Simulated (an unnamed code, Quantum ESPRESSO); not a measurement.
# Pt(100), 5 layers, one monolayer of Zn on bridge sites: vacuum level and surface dipole, part 2 of 6

Wanted: work functions and the surface dipole of Pt(100), 5 layers, one monolayer of Zn on bridge sites at several levels, with their cost.

Quantum ESPRESSO 7.5; plane-wave DFT, PBE, GBRV ultrasoft pseudopotentials; geometry and cross-check by the unnamed code with PAW datasets.

So far. Step 2 (Relaxation with the unnamed code): The relaxation lowers the energy by 7 meV an atom. Held were the atoms numbered 1, 2 and 3; the forces quoted are those on the free ones.

## (3) Ground state

The two faces differ, so the slab has a dipole. tefield with eamp = 0 and dipfield cancel the false field of the periodic images; the ramp (emaxpos, eopreg) must lie in the vacuum. pw.x drops all symmetry for this, which costs k-points.

Level of this step: plane-wave DFT, PBE, GBRV ultrasoft pseudopotentials (Quantum ESPRESSO 7.5).

Contents of scf.in:

```
&control
  prefix = 'scf'
  outdir = './out'
  pseudo_dir = './pseudo'
  calculation = 'scf'
  tprnfor = .true.
  tefield = .true.
  dipfield = .true.
/
&system
  ibrav = 0
  nat = 6
  ntyp = 2
  ecutwfc = 40
  ecutrho = 200
  occupations = 'smearing'
  smearing = 'mv'
  degauss = 0.02
  edir = 3
  emaxpos = 0.97
  eopreg = 0.04
  eamp = 0.0
/
&electrons
  conv_thr = 1e-07
  mixing_beta = 0.4
  electron_maxstep = 120
  mixing_mode = 'local-TF'
/
ATOMIC_SPECIES
  Pt  195.0840  pt_pbe_v1.4.uspp.F.UPF
  Zn  65.3800  zn_pbe_v1.uspp.F.UPF
CELL_PARAMETERS angstrom
  2.77185858230000 0.00000000000000 0.00000000000000
  0.00000000000000 2.77185858230000 0.00000000000000
  0.00000000000000 0.00000000000000 26.84000000000000
ATOMIC_POSITIONS crystal
  Pt  0.000000000000 0.000000000000 0.309239940400
  Pt  0.500000000000 0.500000000000 0.382265275700
  Pt  0.000000000000 0.000000000000 0.455290611000
  Pt  0.500000000000 0.500000000000 0.530623142839
  Pt  0.000000000000 0.000000000000 0.607148116280
  Zn  0.500000000000 0.000000000000 0.687826714327
K_POINTS automatic
  10 10 1 0 0 0
```

Launch:

```bash
$ OMP_NUM_THREADS=1 mpirun -n 4 pw.x -nk 4 -in scf.in > scf.out
```

The program printed:

```text
Program PWSCF v.7.5 starts
[citation notice left out]

     Parallel version (MPI & OpenMP), running on       4 processor cores
     Number of MPI processes:                 4
     Threads/MPI process:                     1

     MPI processes distributed on     1 nodes
[...]
Current dimensions of program PWSCF are:
     Max number of different atomic species (ntypx) = 10
     Max number of k-points (npk) =  40000
     Max angular momentum in pseudopotentials (lmaxx) =  4
     Presently no symmetry can be used with electric field

     K-points division:     npool     =       4
     Subspace diagonalization in iterative solution of the eigenvalue problem:
     a serial algorithm will be used

     G-vector sticks info
     --------------------
     sticks:   dense  smooth     PW     G-vecs:    dense   smooth      PW
     Sum         437     349    109                66601    47617    8623

     Using Slab Decomposition

     bravais-lattice index     =            0
     lattice parameter (alat)  =       5.2381  a.u.
     unit-cell volume          =    1391.6219 (a.u.)^3
     number of atoms/cell      =            6
     number of atomic types    =            2
     number of electrons       =       100.00
     number of Kohn-Sham states=           60
     kinetic-energy cutoff     =      40.0000  Ry
     charge density cutoff     =     200.0000  Ry
     scf convergence threshold =      1.0E-07
     mixing beta               =       0.4000
     number of iterations used =            8  local-TF  mixing
     Exchange-correlation= SLA  PW   PBE  PBE
                           (   1   4   3   4   0   0   0)

[...]
PseudoPot. # 1 for Pt read from file:
     ./pseudo/pt_pbe_v1.4.uspp.F.UPF
     Pseudo is Ultrasoft + core correction, Zval = 16.0
     Generated by new atomic code, or converted to UPF format
     Using radial grid of  985 points,  6 beta functions with:
                l(1) =   0
                l(2) =   0
                l(3) =   1
                l(4) =   1
                l(5) =   2
                l(6) =   2
     Q(r) pseudized with  8 coefficients,  rinner =    1.300   1.300   1.300
                                                       1.300   1.300

     PseudoPot. # 2 for Zn read from file:
     ./pseudo/zn_pbe_v1.uspp.F.UPF
     Pseudo is Ultrasoft, Zval = 20.0
     Generated by new atomic code, or converted to UPF format
     Using radial grid of  943 points,  6 beta functions with:
                l(1) =   0
                l(2) =   0
                l(3) =   1
                l(4) =   1
                l(5) =   2
                l(6) =   2
     Q(r) pseudized with  8 coefficients,  rinner =    1.100   1.100   1.100
                                                       1.100   1.100

[...]
k(   52) = (  -0.5000000  -0.5000000   0.0000000), wk =   0.0200000

     Dense  grid:    66601 G-vectors     FFT dimensions: (  24,  24, 240)

     Smooth grid:    47617 G-vectors     FFT dimensions: (  24,  24, 216)

     Initial potential from superposition of free atoms

     starting charge      97.4998, renormalised to     100.0000

     negative rho (up, down):  9.545E-01 0.000E+00

     Adding external electric field

     Computed dipole along edir(3) :
        Dipole               -6.0049 Ry au,        -15.2630 Debye
        Dipole field         -0.0542 Ry au,

        Potential amp.        5.2806 Ry
        Total length         48.6914 bohr

     Starting wfcs are   73 randomized atomic wfcs

     Self-consistent Calculation

     iteration #  1     ecut=    40.00 Ry     beta= 0.40
     Davidson diagonalization with overlap
     ethr =  1.00E-02,  avg # of iterations = 14.0

     negative rho (up, down):  1.838E+00 0.000E+00

     Adding external electric field

     Computed dipole along edir(3) :
        Dipole               29.5895 Ry au,         75.2091 Debye
        Dipole field          0.2672 Ry au,

        Potential amp.      -26.0201 Ry
        Total length         48.6914 bohr

     total energy              =   -1111.44072008 Ry
     estimated scf accuracy    <    6931.58994103 Ry

     iteration #  2     ecut=    40.00 Ry     beta= 0.40
[...]
negative rho (up, down):  1.837E+00 0.000E+00

[...]
Dipole              -15.6835 Ry au,        -39.8634 Debye
[...]
total energy              =    -551.17649548 Ry
     estimated scf accuracy    <   42282.66012811 Ry

[...]
iteration #119     ecut=    40.00 Ry     beta= 0.40
[...]
negative rho (up, down):  8.997E-01 0.000E+00

[...]
Dipole                0.0470 Ry au,          0.1196 Debye
[...]
total energy              =   -1514.93773709 Ry
     estimated scf accuracy    <       0.00075138 Ry

     iteration #120     ecut=    40.00 Ry     beta= 0.40
[...]
negative rho (up, down):  8.984E-01 0.000E+00

[...]
Dipole                0.0545 Ry au,          0.1385 Debye
[...]
total energy              =   -1514.93760339 Ry
     estimated scf accuracy    <       0.04239031 Ry

     End of self-consistent calculation

     convergence NOT achieved after 120 iterations: stopping

[...]
=------------------------------------------------------------------------------=
   JOB DONE.
=------------------------------------------------------------------------------=
[key lines of the parts left out:]
Dipole field          0.0005 Ry au,
```

The run ended without convergence. The estimated SCF accuracy went from 6.93e+03 Ry in the first cycle kept to 0.000751 Ry at best and 0.0424 Ry in the last.

More iterations help only where the error still falls; otherwise the mixing, the start or the set-up has to change.

## (4) Self-consistent run, with startingpot = atomic

A first try, with the settings that serve most slabs.

Contents of esm.try.in:

```
&control
  prefix = 'esm'
  outdir = './out'
  pseudo_dir = './pseudo'
  calculation = 'scf'
  tprnfor = .true.
/
&system
  ibrav = 0
  nat = 6
  ntyp = 2
  ecutwfc = 40
  ecutrho = 200
  occupations = 'smearing'
  smearing = 'mv'
  degauss = 0.02
  assume_isolated = 'esm'
  esm_bc = 'bc1'
/
&electrons
  conv_thr = 1e-07
  mixing_beta = 0.4
  electron_maxstep = 120
  mixing_mode = 'local-TF'
/
ATOMIC_SPECIES
  Pt  195.0840  pt_pbe_v1.4.uspp.F.UPF
  Zn  65.3800  zn_pbe_v1.uspp.F.UPF
CELL_PARAMETERS angstrom
  2.77185858230000 0.00000000000000 0.00000000000000
  0.00000000000000 2.77185858230000 0.00000000000000
  0.00000000000000 0.00000000000000 26.84000000000000
ATOMIC_POSITIONS crystal
  Pt  0.000000000000 0.000000000000 -0.189293386963
  Pt  0.500000000000 0.500000000000 -0.116268051663
  Pt  0.000000000000 0.000000000000 -0.043242716363
  Pt  0.500000000000 0.500000000000 0.032089815476
  Pt  0.000000000000 0.000000000000 0.108614788917
  Zn  0.500000000000 0.000000000000 0.189293386963
K_POINTS automatic
  10 10 1 0 0 0
```

Launch:

```bash
$ OMP_NUM_THREADS=1 mpirun -n 4 pw.x -nk 4 -in esm.try.in > esm.try.out
```

The program printed:

```text
[banner, memory and clock lines left out]
Program PWSCF v.7.5 starts

          URL

     Message from routine setup:
     using ibrav=0 with symmetry is DISCOURAGED, use correct ibrav instead

     G-vector sticks info

     bravais-lattice index     =            0
     lattice parameter (alat)  =       5.2381  a.u.
     unit-cell volume          =    1391.6219 (a.u.)^3
     number of atoms/cell      =            6
     number of atomic types    =            2
     number of electrons       =       100.00
     number of Kohn-Sham states=           60
     kinetic-energy cutoff     =      40.0000  Ry
     charge density cutoff     =     200.0000  Ry
     scf convergence threshold =      1.0E-07
     mixing beta               =       0.4000
     number of iterations used =            8  local-TF  mixing
     Exchange-correlation= SLA  PW   PBE  PBE
                           (   1   4   3   4   0   0   0)

     Effective Screening Medium Method
     Boundary Conditions: Vacuum-Slab-Vacuum
     total charge in unit cell        =   0.0000
     grid points for fit at edges     =        4

     celldm(1)=   5.238054  celldm(2)=   0.000000  celldm(3)=   0.000000
     celldm(4)=   0.000000  celldm(5)=   0.000000  celldm(6)=   0.000000

     crystal axes: (cart. coord. in units of alat)
               a(1) = (   1.000000   0.000000   0.000000 )
               a(2) = (   0.000000   1.000000   0.000000 )
               a(3) = (   0.000000   0.000000   9.683034 )

     reciprocal axes: (cart. coord. in units 2 pi/alat)
               b(1) = (  1.000000  0.000000  0.000000 )
               b(2) = (  0.000000  1.000000  0.000000 )
               b(3) = (  0.000000  0.000000  0.103273 )

     PseudoPot. # 1 for Pt read from file:
     ./pseudo/pt_pbe_v1.4.uspp.F.UPF
     Pseudo is Ultrasoft + core correction, Zval = 16.0
     Generated by new atomic code, or converted to UPF format
     Using radial grid of  985 points,  6 beta functions with:
                l(1) =   0
                l(2) =   0
                l(3) =   1
                l(4) =   1
                l(5) =   2
                l(6) =   2
     Q(r) pseudized with  8 coefficients,  rinner =    1.300   1.300   1.300
                                                       1.300   1.300

     PseudoPot. # 2 for Zn read from file:
     ./pseudo/zn_pbe_v1.uspp.F.UPF
     Pseudo is Ultrasoft, Zval = 20.0
     Generated by new atomic code, or converted to UPF format
     Using radial grid of  943 points,  6 beta functions with:
                l(1) =   0
                l(2) =   0
                l(3) =   1
                l(4) =   1
                l(5) =   2
                l(6) =   2
     Q(r) pseudized with  8 coefficients,  rinner =    1.100   1.100   1.100
                                                       1.100   1.100

     atomic species   valence    mass     pseudopotential
[...]
c_bands:  1 eigenvalues not converged
     c_bands:  5 eigenvalues not converged
     c_bands:  1 eigenvalues not converged
     c_bands:  4 eigenvalues not converged
     c_bands:  4 eigenvalues not converged
     c_bands:  2 eigenvalues not converged
     c_bands:  1 eigenvalues not converged
     c_bands:  5 eigenvalues not converged
     ethr =  1.26E-03,  avg # of iterations = 20.3

     negative rho (up, down):  1.020E+00 0.000E+00

     total energy              =   -1513.15906620 Ry
     estimated scf accuracy    <      47.70534443 Ry

     iteration #115     ecut=    40.00 Ry     beta= 0.40
     Davidson diagonalization with overlap
     c_bands:  1 eigenvalues not converged
     c_bands:  1 eigenvalues not converged
     c_bands:  1 eigenvalues not converged
     c_bands:  1 eigenvalues not converged
     ethr =  1.26E-03,  avg # of iterations = 18.6

     negative rho (up, down):  1.068E+00 0.000E+00

     total energy              =   -1515.94136761 Ry
     estimated scf accuracy    <       5.58429280 Ry

     iteration #116     ecut=    40.00 Ry     beta= 0.40
     Davidson diagonalization with overlap
     ethr =  1.26E-03,  avg # of iterations =  1.2

     negative rho (up, down):  1.316E+00 0.000E+00

     total energy              =   -1516.46221548 Ry
     estimated scf accuracy    <       2.44348604 Ry

     iteration #117     ecut=    40.00 Ry     beta= 0.40
     Davidson diagonalization with overlap
     c_bands:  4 eigenvalues not converged
     c_bands:  1 eigenvalues not converged
     c_bands:  2 eigenvalues not converged
     c_bands:  4 eigenvalues not converged
     c_bands:  3 eigenvalues not converged
     c_bands:  4 eigenvalues not converged
     ethr =  1.26E-03,  avg # of iterations = 61.9

     negative rho (up, down):  9.941E-01 0.000E+00

     total energy              =   -1275.72989720 Ry
     estimated scf accuracy    <    5436.19274248 Ry

     iteration #118     ecut=    40.00 Ry     beta= 0.40
     Davidson diagonalization with overlap
     c_bands:  2 eigenvalues not converged
     ethr =  1.26E-03,  avg # of iterations = 32.7

     negative rho (up, down):  9.890E-01 0.000E+00

     total energy              =   -1517.67332037 Ry
     estimated scf accuracy    <      12.36314679 Ry

     iteration #119     ecut=    40.00 Ry     beta= 0.40
     Davidson diagonalization with overlap
     ethr =  1.26E-03,  avg # of iterations =  1.1

     negative rho (up, down):  9.743E-01 0.000E+00

     total energy              =   -1516.33251531 Ry
     estimated scf accuracy    <      16.78485636 Ry

     iteration #120     ecut=    40.00 Ry     beta= 0.40
     Davidson diagonalization with overlap
     ethr =  1.26E-03,  avg # of iterations =  1.0

     negative rho (up, down):  9.938E-01 0.000E+00

     total energy              =   -1515.65449175 Ry
     estimated scf accuracy    <       7.28029898 Ry

     End of self-consistent calculation

     convergence NOT achieved after 120 iterations: stopping

     XML data file, charge density

Note: The following floating-point exceptions are signalling: IEEE_DIVIDE_BY_ZERO IEEE_UNDERFLOW_FLAG
Note: The following floating-point exceptions are signalling: IEEE_DIVIDE_BY_ZERO IEEE_UNDERFLOW_FLAG
Note: The following floating-point exceptions are signalling: IEEE_DIVIDE_BY_ZERO IEEE_UNDERFLOW_FLAG
Note: The following floating-point exceptions are signalling: IEEE_DIVIDE_BY_ZERO IEEE_UNDERFLOW_FLAG
```

The run ended without convergence. The estimated SCF accuracy went from 3.16e+03 Ry in the first cycle kept to 1.26 Ry at best and 7.28 Ry in the last.

From atomic densities this run did not converge under open boundaries; a start from the density of a periodic run is one way round.

(Continued in part 3 of 6.)

[Logs are printed without paths, hosts, clocks, repeated set-up lines and the standing remarks that a program may print on its own settings, such as how far it seeks lower states.]

[Hosts, paths, dates, database ids (printed as entryN), source tags and the programs' standing remarks are cut or masked in the printed files.]

[Maps of the electrostatic potential energy from the unnamed code leave out the sawtooth potential of an applied field or a dipole correction, so their vacuum need not be flat; planar profiles and work functions include it.]
